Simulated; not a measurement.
# linear Ga chain under tension and compression

Aim: how do moment and conductance of the linear Ga chain follow its length?

Program: an electronic-structure code. Level of theory: DFT LDA, plane waves, PAW; relaxation of a chain's period, in the first sound run; inputs show where later runs differ. Results are calculated unless marked as measured.

**1. The starting structure**

The cell holds 1 atom: 1 Ga. Cell: a = 7.500 Å, b = 7.500 Å, c = 2.269 Å, α = 90.0°, β = 90.0°, γ = 90.0°. Vacuum lies along a and b. The structure's axis is c.

Coordinates:

```cif
data_structure
_symmetry_space_group_name_H-M 'P 1'
_symmetry_Int_Tables_number 1
_cell_length_a 7.5000
_cell_length_b 7.5000
_cell_length_c 2.2692
_cell_angle_alpha 90.000
_cell_angle_beta 90.000
_cell_angle_gamma 90.000
_cell_volume 127.64
loop_
_atom_site_label
_atom_site_type_symbol
_atom_site_fract_x
_atom_site_fract_y
_atom_site_fract_z
_atom_site_occupancy
Ga1 Ga 0.50000 0.50000 0.00000 1
```

**2. The relaxed wire**

Band widths follow the bond lengths, so the chain is relaxed first. The atoms and the third cell vector are free; the box across stays fixed as vacuum. Moments are seeded so that a magnetic state can form if it lies lower. A Fermi-Dirac smearing is set since the result may be a metal. The pressure printed is a third of the stress's trace over the whole box, vacuum included; only the stress along the axis is relaxed.

input.yaml

```yaml
crystal:
  lattice:
    - [7.5, 0.0, 0.0]
    - [0.0, 7.5, 0.0]
    - [0.0, 0.0, 2.2692]
  atoms:
    - { symbol: Ga, position: [0.5, 0.5, 0.0], spin: 0.5 }
magnetization:
  spin_polarized: true
kpoints:
  mp_grid: { grid: [1, 1, 36] }
scf:
  occupations: { method: fermi_dirac, width: 0.05 }
hamiltonian:
  xc: lda
relax:
  cell: { fix: [a, b, alpha, beta, gamma] }
  max_steps: 60
```

Command:

```sh
dft run input.yaml --threads 4 --pin off --max-ram 8192MiB --backend cpu --events-out ev --progress --plain --runs-dir out
```

Numbers of over 12 decimals in the logs are rounded to 6 here.

Log:

```text
Engine: dft, aarch64-unknown-linux-gnu
Pseudopotentials: kind: paw
Pseudopotential: Ga, paw, valence charge 13, recommended cutoff 420 eV (normal), Ga.paw
Functional definition: SPW92
  exchange = slater_x
  correlation = pw_c
Crystal: 1 atoms, lattice volume = 127.643 Å³
Basis set: ecut = 420 eV, 2511 PW (Γ)
Bands: 11, of which v1, the nominal top of the filled ones, is band 7 counted from 1 (6 counted from 0)
Symmetry: 16 space group operations
Space group: P4/mmm (ITA 123), of the structure as read, at distance tolerance 5.0e-5 Å
Magnetic group: BNS 123.339 (UNI 999), of the structure as read, at distance tolerance 5.0e-5 Å
k-points: 19 of 36
Non-local potential: Ga, projectors of the file, l = 0: 2, l = 1: 2, l = 2: 3, l = 3: 1
PAW form: soft (Blöchl's): semilocal exchange-correlation on the pseudo side does not see the compensation charge
PAW frozen core: Ga, regenerated for the run's functional, and the local potential with it (the file was generated under x = pbe(κ = 0.804, μ = 0.219515), c = pbe(β = 0.066725))
PAW one-centre angular grid: Ga, 590 points (default); XC on 64 Gauss nodes
Initial density: superposition of atomic densities (neutral atoms: chi_scale 0, normalization atom)
Starting moments: Σ|m| = 0.5 μB on 1 of 1 site
Initial wavefunctions: pseudopotential atomic-orbital guess
Functional: x = slater, c = lda
iter 1 solved again at ethr=2.50e-3 eV; its pass at ethr=3.10e-3 eV (dr2=3.25e-1 eV) is discarded
SCF iter   1: F=—  HF=-3705.414445 eV  |F-HF|=—  |Δ(HF+E_count)|=         —  Δρ=2.30e-2 (↑2.30e-2 ↓2.08e-2)  dr2=3.29e-1  dr2_m=5.00e-1  M=0.067 μB ∫|m|=0.067 μB  β_m=0.30  ethr=2.50e-3  ⟨swp⟩=1.0  Hψ=3348  notcnv=0
preconditioner: auto → LDOS  [metal: Δε(μ)=0.042 eV  Ē_g=17.530 eV  σ=0.050 eV  W_gap=0.20  n_scr=12 (ndim 8)  ℏωp=11.9 eV  f_vac=0.641  D(μ)=1.17/eV (n_scr^D=8)]
spin=Collinear: LDOS preconditioning applied to the charge; magnetization (m = ρ↑ − ρ↓) channel mixes plain (no charge-response kernel on spin).
SCF iter   2: F=—  HF=-3705.366698 eV  |F-HF|=—  |Δ(HF+E_count)|=   4.77e-2  Δρ=1.54e-2 (↑1.54e-2 ↓1.54e-2)  dr2=1.68e-1  dr2_m=2.49e-1  M=0.050 μB ∫|m|=0.050 μB  β_m=0.30  ethr=2.50e-3  ⟨swp⟩=1.4  Hψ=434  notcnv=0
SCF iter   3: F=—  HF=-3705.314436 eV  |F-HF|=—  |Δ(HF+E_count)|=   5.23e-2  Δρ=1.11e-2 (↑9.72e-3 ↓1.11e-2)  dr2=9.93e-3  dr2_m=1.24e-1  M=0.034 μB ∫|m|=0.034 μB  β_m=0.30  ethr=1.29e-3  ⟨swp⟩=2.2  Hψ=720  notcnv=0
SCF iter   4: F=—  HF=-3705.320183 eV  |F-HF|=—  |Δ(HF+E_count)|=   5.75e-3  Δρ=7.34e-3 (↑7.30e-3 ↓7.34e-3)  dr2=3.30e-3  dr2_m=6.18e-2  M=0.026 μB ∫|m|=0.026 μB  β_m=0.30  ethr=7.64e-5  ⟨swp⟩=2.6  Hψ=861  notcnv=0
SCF iter   5: F=—  HF=-3705.323469 eV  |F-HF|=—  |Δ(HF+E_count)|=   3.29e-3  Δρ=5.22e-3 (↑5.22e-3 ↓5.06e-3)  dr2=2.61e-4  dr2_m=3.09e-2  M=0.020 μB ∫|m|=0.020 μB  β_m=0.30  ethr=2.54e-5  ⟨swp⟩=2.0  Hψ=516  notcnv=0
SCF iter   6: F=—  HF=-3705.324903 eV  |F-HF|=—  |Δ(HF+E_count)|=   1.43e-3  Δρ=3.67e-3 (↑3.67e-3 ↓3.59e-3)  dr2=8.80e-5  dr2_m=1.54e-2  M=0.016 μB ∫|m|=0.016 μB  β_m=0.30  ethr=2.01e-6  ⟨swp⟩=2.0  Hψ=575  notcnv=0
SCF iter   7: F=—  HF=-3705.325740 eV  |F-HF|=—  |Δ(HF+E_count)|=   8.37e-4  Δρ=2.57e-3 (↑2.56e-3 ↓2.57e-3)  dr2=1.41e-6  dr2_m=7.69e-3  M=0.013 μB ∫|m|=0.013 μB  β_m=0.30  ethr=6.77e-7  ⟨swp⟩=2.8  Hψ=728  notcnv=0
Mixer restart at iter 7: flushing history
spin-set hold released at iteration 7 (site moments contracting): the magnetisation degrees of freedom join the quasi-Newton model from the next iteration; the mixer history was flushed
SCF iter   8: F=—  HF=-3705.326136 eV  |F-HF|=—  |Δ(HF+E_count)|=   3.96e-4  Δρ=1.81e-3 (↑1.81e-3 ↓1.81e-3)  dr2=8.27e-7  dr2_m=3.84e-3  M=0.010 μB ∫|m|=0.010 μB  β_m=0.65  ethr=1.09e-8  ⟨swp⟩=2.0  Hψ=676  notcnv=0
SCF iter   9: F=—  HF=-3705.326580 eV  |F-HF|=—  |Δ(HF+E_count)|=   4.44e-4  Δρ=4.16e-5 (↑4.16e-5 ↓3.22e-5)  dr2=4.58e-7  dr2_m=1.43e-6  M=0.002 μB ∫|m|=0.002 μB  β_m=0.77  ethr=6.36e-9  ⟨swp⟩=2.4  Hψ=732  notcnv=0
SCF iter  10: F=—  HF=-3705.326584 eV  |F-HF|=—  |Δ(HF+E_count)|=   4.41e-6  Δρ=2.42e-5 (↑1.73e-5 ↓2.42e-5)  dr2=3.80e-7  dr2_m=3.50e-7  M=0.001 μB ∫|m|=0.001 μB  β_m=0.76  ethr=3.53e-9  ⟨swp⟩=2.0  Hψ=671  notcnv=0
SCF iter  11: F=—  HF=-3705.326585 eV  |F-HF|=—  |Δ(HF+E_count)|=   6.50e-7  Δρ=1.43e-5 (↑1.43e-5 ↓1.05e-5)  dr2=1.28e-7  dr2_m=1.30e-7  M=0.001 μB ∫|m|=0.001 μB  β_m=0.73  ethr=2.92e-9  ⟨swp⟩=2.0  Hψ=669  notcnv=0
SCF iter  12: F=—  HF=-3705.326585 eV  |F-HF|=—  |Δ(HF+E_count)|=   3.36e-7  Δρ=5.31e-6 (↑5.31e-6 ↓4.11e-6)  dr2=9.39e-9  dr2_m=2.24e-8  M=0.000 μB ∫|m|=0.000 μB  β_m=0.86  ethr=7.69e-10  ⟨swp⟩=4.0  Hψ=1219  notcnv=0
SCF iter  13: F=—  HF=-3705.326585 eV  |F-HF|=—  |Δ(HF+E_count)|=   8.40e-8  Δρ=7.96e-7 (↑7.96e-7 ↓6.21e-7)  dr2=1.91e-10  dr2_m=5.14e-10  M=0.000 μB ∫|m|=0.000 μB  β_m=0.86  ethr=7.22e-11  ⟨swp⟩=3.8  Hψ=1101  notcnv=0
SCF iter  14: F=-3705.326585 eV  HF=-3705.326585 eV  |F-HF|=2.27e-12  |Δ(HF+E_count)|=   1.93e-9  Δρ=6.07e-8 (↑6.07e-8 ↓4.66e-8)  dr2=1.08e-12  dr2_m=2.95e-12  M=0.000 μB ∫|m|=0.000 μB  ethr=1.47e-12  ⟨swp⟩=3.0  Hψ=925  notcnv=0
WARN: the starting moments were not kept: the SCF closed with an absolute magnetisation of 3.4e-6 μB, where they sum to 0.5 μB in size (1 site). That is at most 0.1 of that sum. Measured as dr2_m measures the in/out step, that magnetisation stands 9.8e-13 eV from none, at or under the dr2_threshold of 1.0e-7 eV: it is no larger than a step whose dr2_m would equal this threshold. The system may hold no moment; this SC [...]
SCF 1 converged in 14 iterations: F = -3705.326585 eV  dr2 = 1.08e-12
  greatest PAW one-centre occupation: 0.995 electrons in one spin orbital (limit 2), on the Ga atom at site 0 (counted from 0), in its partial waves of l = 2
relax step   1: F+E_penalty+E_count = -3705.32658523 eV  Δ(F+E_penalty+E_count) = +0.000e0 eV  max|allowed force component| = 0.000e0 eV/Å  Δτ_max = 0.0000 Å  P = -0.213 GPa  Ω = 127.643 Å³  fix = [a, b, alpha, beta, gamma]  reactions: a +0.188, b +0.188 GPa  (14 SCF iters, dr2 threshold 1.00e-7 eV, accepted)
Crystal: 1 atoms, lattice volume = 126.615 Å³
Basis set: ecut = 420 eV, 2463 PW (Γ)
Initial density: handed on by an earlier stage of this run
Starting moments: Σ|m| = 0.5 μB on 1 of 1 site; this step starts from the density that it was given
Initial wavefunctions: those handed on with the density
iter 1 solved again at ethr=2.46e-6 eV; its pass at ethr=3.10e-3 eV (dr2=3.19e-4 eV) is discarded
[...]
SCF iter   3: F=—  HF=-3705.332828 eV  |F-HF|=—  |Δ(HF+E_count)|=   5.35e-5  Δρ=3.22e-5 (↑3.22e-5 ↓1.79e-5)  dr2=8.27e-7  dr2_m=4.58e-7  M=0.000 μB ∫|m|=0.000 μB  β_m=0.56  ethr=9.47e-7  ⟨swp⟩=2.0  Hψ=484  notcnv=0
SCF iter   4: F=—  HF=-3705.332829 eV  |F-HF|=—  |Δ(HF+E_count)|=   3.91e-7  Δρ=1.03e-5 (↑7.14e-6 ↓1.03e-5)  dr2=6.51e-8  dr2_m=5.08e-8  M=0.000 μB ∫|m|=0.000 μB  β_m=0.50  ethr=7.69e-10  ⟨swp⟩=4.5  Hψ=1405  notcnv=0
iter 5 did not close the SCF: its close was put off for a magnetic moment that had not settled (scf_convergence_deferred on its scf_iter line)
SCF iter   5: F=-3705.332829 eV  HF=-3705.332829 eV  |F-HF|=3.94e-9  |Δ(HF+E_count)|=   7.78e-8  Δρ=3.23e-6 (↑2.94e-6 ↓3.23e-6)  dr2=4.89e-9  dr2_m=8.20e-9  M=0.000 μB ∫|m|=0.000 μB  β_m=0.69  ethr=5.00e-10  ⟨swp⟩=3.9  Hψ=1221  notcnv=0
iter 6 did not close the SCF: its close was put off for a magnetic moment that had not settled (scf_convergence_deferred on its scf_iter line)
SCF iter   6: F=-3705.332829 eV  HF=-3705.332829 eV  |F-HF|=9.60e-10  |Δ(HF+E_count)|=   7.51e-9  Δρ=4.06e-7 (↑2.33e-7 ↓4.06e-7)  dr2=1.69e-10  dr2_m=8.90e-11  M=0.000 μB ∫|m|=0.000 μB  β_m=0.85  ethr=3.76e-11  ⟨swp⟩=1.3  Hψ=1258  notcnv=0
SCF iter   7: F=-3705.332829 eV  HF=-3705.332829 eV  |F-HF|=6.37e-12  |Δ(HF+E_count)|=  3.14e-10  Δρ=8.43e-8 (↑6.04e-8 ↓8.43e-8)  dr2=4.27e-12  dr2_m=4.21e-12  M=0.000 μB ∫|m|=0.000 μB  ethr=1.30e-12  ⟨swp⟩=1.0  Hψ=1240  notcnv=0
the starting moments were not kept: the SCF closed with an absolute magnetisation of 3.5e-6 μB, where they sum to 0.5 μB in size (1 site). That is at most 0.1 of that sum. Measured as dr2_m measures the in/out step, that magnetisation stands 1.0e-12 eV from none, at or under the dr2_threshold of 1.0e-7 eV: it is no larger than a step whose dr2_m would equal this threshold.
SCF 3 converged in 7 iterations: F = -3705.332829 eV  dr2 = 4.27e-12
relax step   3: F+E_penalty+E_count = -3705.33282853 eV  Δ(F+E_penalty+E_count) = -1.350e-3 eV  max|allowed force component| = 0.000e0 eV/Å  Δτ_max = 0.0000 Å  P = +0.144 GPa  Ω = 125.648 Å³  energy of the carried Pulay correction = +3.166e-5 eV  fix = [a, b, alpha, beta, gamma]  reactions: a +0.186, b +0.186 GPa  (7 SCF iters, dr2 threshold 1.00e-7 eV, accepted)
[...]
relax step   4: F+E_penalty+E_count = -3705.33284481 eV  Δ(F+E_penalty+E_count) = -1.628e-5 eV  max|allowed force component| = 0.000e0 eV/Å  Δτ_max = 0.0000 Å  P = +0.124 GPa  Ω = 125.751 Å³  energy of the carried Pulay correction = +3.001e-5 eV  fix = [a, b, alpha, beta, gamma]  reactions: a +0.186, b +0.186 GPa  (6 SCF iters, dr2 threshold 8.53e-9 eV, accepted)
Initial wavefunctions: pseudopotential atomic-orbital guess (no wavefunctions were taken with the density)
iter 1 solved again at ethr=1.56e-7 eV; its pass at ethr=3.10e-3 eV (dr2=2.02e-5 eV) is discarded
SCF iter   1: F=—  HF=-3705.332818 eV  |F-HF|=—  |Δ(HF+E_count)|=         —  Δρ=2.21e-6 (↑2.21e-6 ↓2.20e-6)  dr2=6.48e-9  dr2_m=8.82e-13  M=-0.000 μB ∫|m|=0.000 μB  β_m=0.30  ethr=1.56e-7  ⟨swp⟩=3.3  Hψ=3904  notcnv=0
eigensolver tolerance schedule: the retry pair's looser diagonalisation over-reported the residual by 3120.32 of it (diagonalisation noise at 0.19 of the residual, at the tolerance the schedule requests for it); recorded, not acted on — ethr = c·dr2/N_el stays at c = 1.0e-1
preconditioner: auto → none  [insulator: Δε(μ)=0.232 eV  Ē_g=17.549 eV  σ=0.050 eV  W_gap=0.82  n_scr=12 (ndim 8)  ℏωp=11.9 eV  f_vac=0.670  D(μ)=0.74/eV (n_scr^D=4)  ε∞_Penn≈1.5]
SCF iter   2: F=—  HF=-3705.332818 eV  |F-HF|=—  |Δ(HF+E_count)|=   4.62e-7  Δρ=1.87e-6 (↑1.87e-6 ↓1.86e-6)  dr2=5.93e-9  dr2_m=5.53e-13  M=-0.000 μB ∫|m|=0.000 μB  β_m=0.49  ethr=4.98e-11  ⟨swp⟩=2.4  Hψ=704  notcnv=0
SCF iter   3: F=—  HF=-3705.332818 eV  |F-HF|=—  |Δ(HF+E_count)|=  1.66e-10  Δρ=3.76e-7 (↑3.76e-7 ↓3.71e-7)  dr2=1.56e-10  dr2_m=1.01e-13  M=-0.000 μB ∫|m|=0.000 μB  β_m=0.50  ethr=4.56e-11  ⟨swp⟩=1.9  Hψ=454  notcnv=0
SCF iter   4: F=—  HF=-3705.332818 eV  |F-HF|=—  |Δ(HF+E_count)|=  2.00e-11  Δρ=7.70e-8 (↑7.70e-8 ↓7.39e-8)  dr2=1.09e-11  dr2_m=2.08e-14  M=-0.000 μB ∫|m|=0.000 μB  β_m=0.63  ethr=1.20e-12  ⟨swp⟩=2.0  Hψ=666  notcnv=0
SCF iter   5: F=-3705.332818 eV  HF=-3705.332818 eV  |F-HF|=0.00e0  |Δ(HF+E_count)|=  1.36e-12  Δρ=9.74e-9 (↑9.38e-9 ↓9.74e-9)  dr2=2.41e-13  dr2_m=4.35e-15  M=-0.000 μB ∫|m|=0.000 μB  ethr=1.00e-12  ⟨swp⟩=4.6  Hψ=1342  notcnv=0
the starting moments were not kept: the SCF closed with an absolute magnetisation of 1.1e-7 μB, where they sum to 0.5 μB in size (1 site). That is at most 0.1 of that sum. Measured as dr2_m measures the in/out step, that magnetisation stands 1.0e-15 eV from none, at or under the dr2_threshold of 1.0e-11 eV: it is no larger than a step whose dr2_m would equal this threshold.
SCF 5 converged in 5 iterations: F = -3705.332818 eV  dr2 = 2.41e-13
relax step   5: F+E_penalty+E_count = -3705.33281752 eV  Δ(F+E_penalty+E_count) = +2.729e-5 eV  max|allowed force component| = 0.000e0 eV/Å  Δτ_max = 0.0000 Å  P = +0.124 GPa  Ω = 125.751 Å³  fix = [a, b, alpha, beta, gamma]  reactions: a +0.186, b +0.186 GPa  stress off target by 2.27e-3 GPa on what of the cell is left free  SCF on the basis re-selected at this cell (its energy is not comparable with the rows above)  (5 SCF iters)
basis re-selected at this cell: Δ(F+E_penalty+E_count) = +2.729e-5 eV, ΔP = +0.000 GPa vs the last step (what re-selecting the basis moved, of the pressure what is left beyond the Pulay correction that the steps carried, after the strain that the cell walked since its last selection, with what the two solves' SCF thresholds leave and, on support functions, any second-order correction that the steps lacked; it is no measure of the basis error at this ecutwfc). The dense FFT grid was sized anew with the basis: this SCF ran on 54×54×15 points, the steps before it on 54×54×16, so part of this shift can come from that change (see relax.cell in the input reference). [rest of the remark cut]
SCF converged after 5 iterations
Magnetization: -0.0000 μB (6.5000 up, 6.5000 down)
Absolute magnetization: 0.0000 μB (∫|ρ↑−ρ↓|, with the PAW one-centre terms)
Spin contamination: 0.0000 ħ² per cell (⟨S²⟩ above its minimum at these occupations)
Per-site moments (μB) at R_I (Å): [(-1.2602007113656833e-8, 0.922173)]
Free energy (F): -3705.332818 eV
Harris-Foulkes:  -3705.332818 eV  (|F-HF|=0.00e0)
Internal energy: -3705.325881 eV  (E = F + TS)
E sigma→0 (E₀):  -3705.329349 eV
Entropy (-TS):   -0.006936 eV (-6.936 meV/atom)
Fermi energy:    -2.355371 eV
--- Per-component energies (eV) ---
  E_band       = -194.952271
  E_kinetic    = 114.942577
  E_local      = -3798.152328  (includes V_loc(G=0)·N_el)
  E_nonlocal   = 423.547256
  E_hartree    = 1764.516900
  E_xc         = -67.745953
  E_vxc        = -57.023764  (∫ρ·V_xc dr)
  E_paw        = -1908.971628  (= ΣΔE_a)
  E_vpaw       = -407.299664  (= ΣTr[D̂ρ^β])
  E_aug_tail   = -0.000123  (compensation charges beyond the density's cutoff)
  E_ewald      = -235.191064
  E_core_change = 1.728480  (= ΣΔE_core)
  E_smearing   = -0.006936  (= −TS)
  E_closure    = -0.000000  (closes the sum)
  Σ components = -3705.332818   (vs F -3705.332818, Δ=0.00e0)
--- Forces (eV/Å), atoms counted from 1 ---
  atom   1  Ga     0.00000000    -0.00000000     0.00000000
  max |Σ_I F_I| component: 4.42e-29 eV/Å
--- Stress (GPa, compression-positive) ---
        0.186481       0.000000       0.000000
        0.000000       0.186481       0.000000
        0.000000       0.000000      -0.002267
  P = ⅓ Tr σ = 0.1236 GPa (1.236 kbar)
--- Relaxed structure (4 steps of the walk, 4 accepted, 1 SCFs on fresh bases) ---
  F+E_penalty+E_count = -3705.33281752 eV   max|allowed force component| = 0.000e0 eV/Å   (the final SCF, on the basis selected at the relaxed cell)
  cell:  # Å, volume = 125.7509 Å³
    - [7.5, 0.0, 0.0]
    - [0.0, 7.5, 0.0]
    - [0.0, 0.0, 2.235571]
  atoms:
    - { symbol: Ga, position: [0.5, 0.5, 0.0] }
```

Run time: 4 s. Hardware: 4 threads of Arm Neoverse V2, shared host; peak memory 0.36 GiB.

Step by step:

```
step  energy less that of the first step (eV)  largest force component (eV/Å)  pressure (GPa)  volume (Å³)
   1                                   0.0000                          0.0000           -0.21       127.64
   2                                  -0.0049                          0.0000           -0.04       126.62
   3                                  -0.0062                          0.0000            0.14       125.65
   4                                  -0.0063                          0.0000            0.12       125.75
  5*                                  -0.0062                          0.0000            0.12       125.75
```

Relaxation steps marked * repeat the geometry before them on a plane-wave basis chosen anew for their cell, so energy and pressure can jump there.

```
cell as run  before  after  change
      c (Å)   2.269  2.236  -1.5 %
```

Final coordinates:

```xyz
1
Lattice="7.5000 0.0000 0.0000 0.0000 7.5000 0.0000 0.0000 0.0000 2.2356" Properties=species:S:1:pos:R:3
Ga    3.7500    3.7500    0.0000
```

Numbers from this step:

```yaml
energy_at_zero_smearing: -3705.3293 eV
cell_length_along_the_wire: 2.236 Å
```

The cell's length comes to 2.236 Å with no moment.

(Continued in part 2 of 3.)

[Logs are printed without paths, hosts, clocks, repeated set-up lines and the standing remarks that a program may print on its own settings, such as how far it seeks lower states.]

[Hosts, paths, dates, database ids (printed as entryN), source tags and the programs' standing remarks are cut or masked in the printed files.]
